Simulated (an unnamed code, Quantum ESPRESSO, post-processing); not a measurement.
# Sc(0001), 4 layers: capacitance across a vacuum gap, part 4 of 6

How does the Fermi level of Sc(0001), 4 layers move as charge is added against a counter-electrode?

Quantum ESPRESSO 7.5; plane-wave DFT, PBE, GBRV ultrasoft pseudopotentials; geometry by the unnamed code with PAW datasets.

So far. Step 5 (SCF with pw.x): The electrode's potential over the Fermi level goes from 2.347 to 3.521 eV, the far face's from 3.586 to 3.586 eV. Step 6 (SCF with pw.x: charge 0.0142 e): The electrode's potential over the Fermi level goes from 3.521 to 4.746 eV, the far face's from 3.586 to 3.584 eV.

## (7) Ground state: charge 0.0285 e

File q4.in:

```
&control
  prefix = 'q4'
  outdir = './out'
  pseudo_dir = './pseudo'
  calculation = 'scf'
  tprnfor = .true.
/
&system
  ibrav = 0
  nat = 4
  ntyp = 1
  ecutwfc = 40
  ecutrho = 200
  occupations = 'smearing'
  smearing = 'mv'
  degauss = 0.02
  assume_isolated = 'esm'
  esm_bc = 'bc3'
  tot_charge = 0.0285
/
&electrons
  conv_thr = 1e-08
  mixing_beta = 0.4
  electron_maxstep = 120
  mixing_mode = 'local-TF'
  startingpot = 'file'
/
ATOMIC_SPECIES
  Sc  44.9559  sc_pbe_v1.uspp.F.UPF
CELL_PARAMETERS angstrom
  3.30999999998470 0.00000000000000 0.00000000000000
  1.65499999999235 2.86654408651325 0.00000000000000
  0.00000000000000 0.00000000000000 22.91421000000000
ATOMIC_POSITIONS crystal
  Sc  0.666666666667 0.666666666667 -0.147608591076
  Sc  0.000000000000 0.000000000000 -0.032480467576
  Sc  0.666666666667 0.666666666667 0.081789807884
  Sc  -0.000000000000 0.000000000000 0.191249633032
K_POINTS automatic
  12 12 1 0 0 0
```

The run is started by

```console
$ cp -r out/q3.save out/q4.save
$ OMP_NUM_THREADS=1 mpirun -n 4 pw.x -nk 4 -in q4.in > q4.out
```

Output:

```text
[banner, memory and clock lines left out]
Program PWSCF v.7.5 starts
[...]
Message from routine setup:
[...]
number of electrons       =        43.97
     number of Kohn-Sham states=           26
     kinetic-energy cutoff     =      40.0000  Ry
     charge density cutoff     =     200.0000  Ry
[...]
number of k points=    19  Marzari-Vanderbilt smearing, width (Ry)=  0.0200
[...]
Dense  grid:    70041 G-vectors     FFT dimensions: (  30,  30, 200)
[...]
The initial density is read from file :
[...]
negative rho (up, down):  7.729E-04 0.000E+00
     Starting wfcs are   52 randomized atomic wfcs
[...]
negative rho (up, down):  3.149E-03 0.000E+00
[...]
estimated scf accuracy    <       6.66951478 Ry
[...]
negative rho (up, down):  1.881E-03 0.000E+00
[...]
estimated scf accuracy    <       0.72507137 Ry
[...]
negative rho (up, down):  7.239E-04 0.000E+00
[...]
estimated scf accuracy    <       0.10342463 Ry
[...]
negative rho (up, down):  6.404E-04 0.000E+00
[...]
estimated scf accuracy    <       0.01353891 Ry
[...]
negative rho (up, down):  6.317E-04 0.000E+00
[...]
estimated scf accuracy    <       0.29597349 Ry
[...]
negative rho (up, down):  7.756E-04 0.000E+00
[...]
estimated scf accuracy    <       0.32343879 Ry
[...]
negative rho (up, down):  8.990E-04 0.000E+00
[...]
estimated scf accuracy    <       0.08993268 Ry
[...]
negative rho (up, down):  1.194E-04 0.000E+00
[...]
estimated scf accuracy    <       0.10196623 Ry
[...]
negative rho (up, down):  7.166E-05 0.000E+00
[...]
estimated scf accuracy    <       0.07252327 Ry
[...]
negative rho (up, down):  9.658E-05 0.000E+00
[...]
estimated scf accuracy    <       0.12422857 Ry
[...]
negative rho (up, down):  6.442E-05 0.000E+00
[...]
estimated scf accuracy    <       0.08345951 Ry
[...]
negative rho (up, down):  5.779E-05 0.000E+00
[...]
estimated scf accuracy    <       0.09070483 Ry
[...]
negative rho (up, down):  8.021E-04 0.000E+00
[...]
estimated scf accuracy    <       0.00000107 Ry
[...]
negative rho (up, down):  8.050E-04 0.000E+00
[...]
estimated scf accuracy    <       0.00000105 Ry
[...]
negative rho (up, down):  7.986E-04 0.000E+00
[...]
estimated scf accuracy    <       0.00000114 Ry
[...]
negative rho (up, down):  7.769E-04 0.000E+00
[...]
estimated scf accuracy    <       0.00000111 Ry
[...]
negative rho (up, down):  8.016E-04 0.000E+00
[...]
estimated scf accuracy    <       0.00000180 Ry
[...]
negative rho (up, down):  8.040E-04 0.000E+00
[...]
estimated scf accuracy    <       0.00000024 Ry
[...]
negative rho (up, down):  8.119E-04 0.000E+00
[...]
estimated scf accuracy    <       0.00000006 Ry
[...]
negative rho (up, down):  8.087E-04 0.000E+00
[...]
estimated scf accuracy    <       0.00000028 Ry
[...]
negative rho (up, down):  8.115E-04 0.000E+00
[...]
estimated scf accuracy    <       0.00000001 Ry
[...]
negative rho (up, down):  8.149E-04 0.000E+00
[...]
the Fermi energy is    -6.0245 ev
!    total energy              =    -377.17446101 Ry
     estimated scf accuracy    <          2.5E-09 Ry
     smearing contrib. (-TS)   =      -0.00498462 Ry
     internal energy E=F+TS    =    -377.16947639 Ry
[...]
one-electron contribution =  -25209.64168217 Ry
     hartree contribution      =   12587.25647640 Ry
     xc contribution           =     -53.15033516 Ry
     ewald contribution        =   12298.36606454 Ry
     convergence has been achieved in  47 iterations
     negative rho (up, down):  8.149E-04 0.000E+00
[...]
Total force =     0.013365     Total SCF correction =     0.000223
[...]
```

Numbers from this step:

```
Fermi energy                                                   : -6.024 eV
vacuum line at the lower end of the cell, over the Fermi level : 3.588 eV
slope of the potential above                                   : 0.5450 eV/Å
vacuum line at the upper end of the cell, over the Fermi level : 6.025 eV
```

The electrode's potential over the Fermi level goes from 4.746 to 6.025 eV, the far face's from 3.584 to 3.588 eV.

## (8) Ground state: charge 0.0569 e

q5.in is the input of step 7 with these lines changed:

```diff
@@ -1,3 +1,3 @@
 &control
-  prefix = 'q4'
+  prefix = 'q5'
   outdir = './out'
@@ -18,3 +18,3 @@
   esm_bc = 'bc3'
-  tot_charge = 0.0285
+  tot_charge = 0.0569
 /
```

The run is started by

```console
$ cp -r out/q4.save out/q5.save
$ OMP_NUM_THREADS=1 mpirun -n 4 pw.x -nk 4 -in q5.in > q5.out
```

Output:

```text
[banner, memory and clock lines left out]
Program PWSCF v.7.5 starts
[...]
Message from routine setup:
[...]
number of electrons       =        43.94
     number of Kohn-Sham states=           26
     kinetic-energy cutoff     =      40.0000  Ry
     charge density cutoff     =     200.0000  Ry
[...]
number of k points=    19  Marzari-Vanderbilt smearing, width (Ry)=  0.0200
[...]
Dense  grid:    70041 G-vectors     FFT dimensions: (  30,  30, 200)
[...]
The initial density is read from file :
[...]
negative rho (up, down):  8.144E-04 0.000E+00
     Starting wfcs are   52 randomized atomic wfcs
[...]
negative rho (up, down):  4.969E-03 0.000E+00
[...]
estimated scf accuracy    <      16.98217422 Ry
[...]
negative rho (up, down):  3.158E-03 0.000E+00
[...]
estimated scf accuracy    <       1.12729606 Ry
[...]
negative rho (up, down):  1.731E-03 0.000E+00
[...]
estimated scf accuracy    <       0.49399654 Ry
[...]
negative rho (up, down):  1.586E-03 0.000E+00
[...]
estimated scf accuracy    <       0.23826419 Ry
[...]
negative rho (up, down):  1.674E-03 0.000E+00
[...]
estimated scf accuracy    <       6.13060269 Ry
[...]
negative rho (up, down):  1.335E-03 0.000E+00
[...]
estimated scf accuracy    <       0.68789999 Ry
[...]
negative rho (up, down):  1.011E-03 0.000E+00
[...]
estimated scf accuracy    <       3.93367414 Ry
[...]
negative rho (up, down):  1.612E-04 0.000E+00
[...]
estimated scf accuracy    <       1.97684194 Ry
[...]
negative rho (up, down):  5.781E-05 0.000E+00
[...]
estimated scf accuracy    <       0.96698005 Ry
[...]
negative rho (up, down):  2.928E-05 0.000E+00
[...]
estimated scf accuracy    <       0.14894230 Ry
[...]
negative rho (up, down):  1.722E-05 0.000E+00
[...]
estimated scf accuracy    <       0.32334376 Ry
[...]
negative rho (up, down):  1.187E-05 0.000E+00
[...]
estimated scf accuracy    <       0.05211801 Ry
[...]
negative rho (up, down):  2.666E-05 0.000E+00
[...]
estimated scf accuracy    <       0.05633360 Ry
[...]
negative rho (up, down):  2.579E-05 0.000E+00
[...]
estimated scf accuracy    <       0.07393444 Ry
[...]
negative rho (up, down):  5.388E-05 0.000E+00
[...]
estimated scf accuracy    <       0.01126557 Ry
[...]
negative rho (up, down):  9.335E-05 0.000E+00
[...]
estimated scf accuracy    <       0.01226763 Ry
[...]
negative rho (up, down):  7.212E-05 0.000E+00
[...]
estimated scf accuracy    <       0.00782586 Ry
[...]
negative rho (up, down):  8.255E-05 0.000E+00
[...]
estimated scf accuracy    <       0.00502215 Ry
[...]
negative rho (up, down):  7.199E-05 0.000E+00
[...]
estimated scf accuracy    <       0.00900515 Ry
[...]
negative rho (up, down):  5.988E-05 0.000E+00
[...]
estimated scf accuracy    <       0.00935268 Ry
[...]
negative rho (up, down):  7.468E-05 0.000E+00
[...]
estimated scf accuracy    <       0.00103074 Ry
[...]
negative rho (up, down):  1.285E-04 0.000E+00
[...]
estimated scf accuracy    <       0.00010712 Ry
[...]
negative rho (up, down):  1.484E-04 0.000E+00
[...]
estimated scf accuracy    <       0.00033328 Ry
[...]
negative rho (up, down):  3.315E-04 0.000E+00
[...]
estimated scf accuracy    <       0.00007007 Ry
[...]
negative rho (up, down):  3.496E-04 0.000E+00
[...]
estimated scf accuracy    <       0.00077976 Ry
[...]
negative rho (up, down):  5.194E-04 0.000E+00
[...]
estimated scf accuracy    <       0.00036691 Ry
[...]
negative rho (up, down):  7.492E-04 0.000E+00
[...]
estimated scf accuracy    <       0.00012822 Ry
[...]
negative rho (up, down):  7.761E-04 0.000E+00
[...]
estimated scf accuracy    <       0.00002236 Ry
[...]
negative rho (up, down):  7.729E-04 0.000E+00
[...]
estimated scf accuracy    <       0.00002797 Ry
[...]
negative rho (up, down):  7.727E-04 0.000E+00
[...]
estimated scf accuracy    <       0.00001905 Ry
[...]
negative rho (up, down):  7.843E-04 0.000E+00
[...]
estimated scf accuracy    <       0.00001970 Ry
[...]
negative rho (up, down):  8.032E-04 0.000E+00
[...]
estimated scf accuracy    <       0.00000661 Ry
[...]
negative rho (up, down):  7.821E-04 0.000E+00
[...]
estimated scf accuracy    <       0.00000221 Ry
[...]
negative rho (up, down):  7.943E-04 0.000E+00
[...]
estimated scf accuracy    <       0.00000051 Ry
[...]
negative rho (up, down):  7.741E-04 0.000E+00
[...]
estimated scf accuracy    <       0.00000428 Ry
[...]
negative rho (up, down):  7.915E-04 0.000E+00
[...]
estimated scf accuracy    <       0.00000073 Ry
[...]
negative rho (up, down):  8.236E-04 0.000E+00
[...]
estimated scf accuracy    <       0.00000445 Ry
[...]
negative rho (up, down):  8.313E-04 0.000E+00
[...]
estimated scf accuracy    <       0.00000023 Ry
[...]
negative rho (up, down):  8.473E-04 0.000E+00
[...]
estimated scf accuracy    <       0.00000008 Ry
[...]
negative rho (up, down):  8.642E-04 0.000E+00
[...]
estimated scf accuracy    <       0.00000002 Ry
[...]
negative rho (up, down):  8.656E-04 0.000E+00
[...]
estimated scf accuracy    <       0.00000001 Ry
[...]
negative rho (up, down):  8.759E-04 0.000E+00
[...]
the Fermi energy is    -8.6748 ev
!    total energy              =    -377.15913452 Ry
     estimated scf accuracy    <          8.6E-09 Ry
     smearing contrib. (-TS)   =      -0.00469848 Ry
     internal energy E=F+TS    =    -377.15443603 Ry
[...]
one-electron contribution =  -25201.05263435 Ry
     hartree contribution      =   12578.67514747 Ry
     xc contribution           =     -53.14301369 Ry
     ewald contribution        =   12298.36606454 Ry
     convergence has been achieved in  42 iterations
     negative rho (up, down):  8.759E-04 0.000E+00
[...]
Total force =     0.013416     Total SCF correction =     0.000462
[...]
```

This step gave:

| Property | Result |
| --- | --- |
| Fermi energy | -8.675 eV |
| vacuum line at the lower end of the cell, over the Fermi level | 3.584 eV |
| slope of the potential above | 1.088 eV/Å |
| vacuum line at the upper end of the cell, over the Fermi level | 8.677 eV |

The electrode's potential over the Fermi level goes from 6.025 to 8.677 eV, the far face's from 3.588 to 3.584 eV.

Gauss's law asks for a slope of 180.95 q/A = 1.085 eV/Å in the gap; the run gives 1.088.

Each curve counts from the Fermi level of its own run.

The potential energy (potential at -0.0285 e) oscillates, so the rows of the table below give means over windows of 2.63 Å about each position, cut where the curve ends. Its maxima inside the range that stand out by 2 % of the span (Å: eV): -2.1: 0.933, 0.6: 0.676, 3.1: 0.414, 7.1: 3.26. Its minima: -3.4: -12.8, -0.7: -12.4, 1.8: -12.3, 4.3: -12.7.

The runs together. The potential energy by z; means over each step:

```tsv
z (Å)	potential at -0.0285 e (eV)	potential at -0.0142 e (eV)	potential at 0 e (eV)	potential at 0.0142 e (eV)	potential at 0.0285 e (eV)	potential at 0.0569 e (eV)
-10.15	3.58	3.59	3.59	3.58	3.59	3.58
-7.52	3.55	3.56	3.56	3.56	3.56	3.56
-4.89	-0.480	-0.473	-0.473	-0.475	-0.470	-0.475
-2.26	-5.13	-5.13	-5.13	-5.13	-5.12	-5.13
0.37	-5.24	-5.24	-5.24	-5.24	-5.24	-5.24
3.00	-5.74	-5.75	-5.75	-5.75	-5.75	-5.75
5.63	-1.97	-2.00	-2.02	-2.04	-2.05	-2.06
8.26	2.87	3.15	3.48	3.85	4.27	5.20
10.89	1.78	2.62	3.52	4.48	5.48	7.59
```

## (9) Potential against charge, and the capacitance

This step gave:

- mean capacitance (straight-line fit): 1.932 μF/cm²
- effective gap ε₀/C: 4.582 Å

Electrode's potential less the Fermi level against charge of the slab:

```tsv
charge of the slab (1e13 e/cm²)	electrode's potential less the Fermi level (eV)
-3.00	1.24
-1.50	2.35
0.00	3.52
1.50	4.75
3.00	6.03
6.00	8.68
```

Table of differential capacitance by charge of the slab:

```tsv
charge of the slab (1e13 e/cm²)	differential capacitance (μF/cm²)
-2.25	2.17
-0.75	2.04
0.75	1.96
2.25	1.89
4.50	1.81
```

(Part 4 of 6 ends here.)

[Logs are printed without paths, hosts, clocks, repeated set-up lines and the standing remarks that a program may print on its own settings, such as how far it seeks lower states.]

[Hosts, paths, dates, database ids (printed as entryN), source tags and the programs' standing remarks are cut or masked in the printed files.]

[Maps of the electrostatic potential energy from the unnamed code leave out the sawtooth potential of an applied field or a dipole correction, so their vacuum need not be flat; planar profiles and work functions include it.]
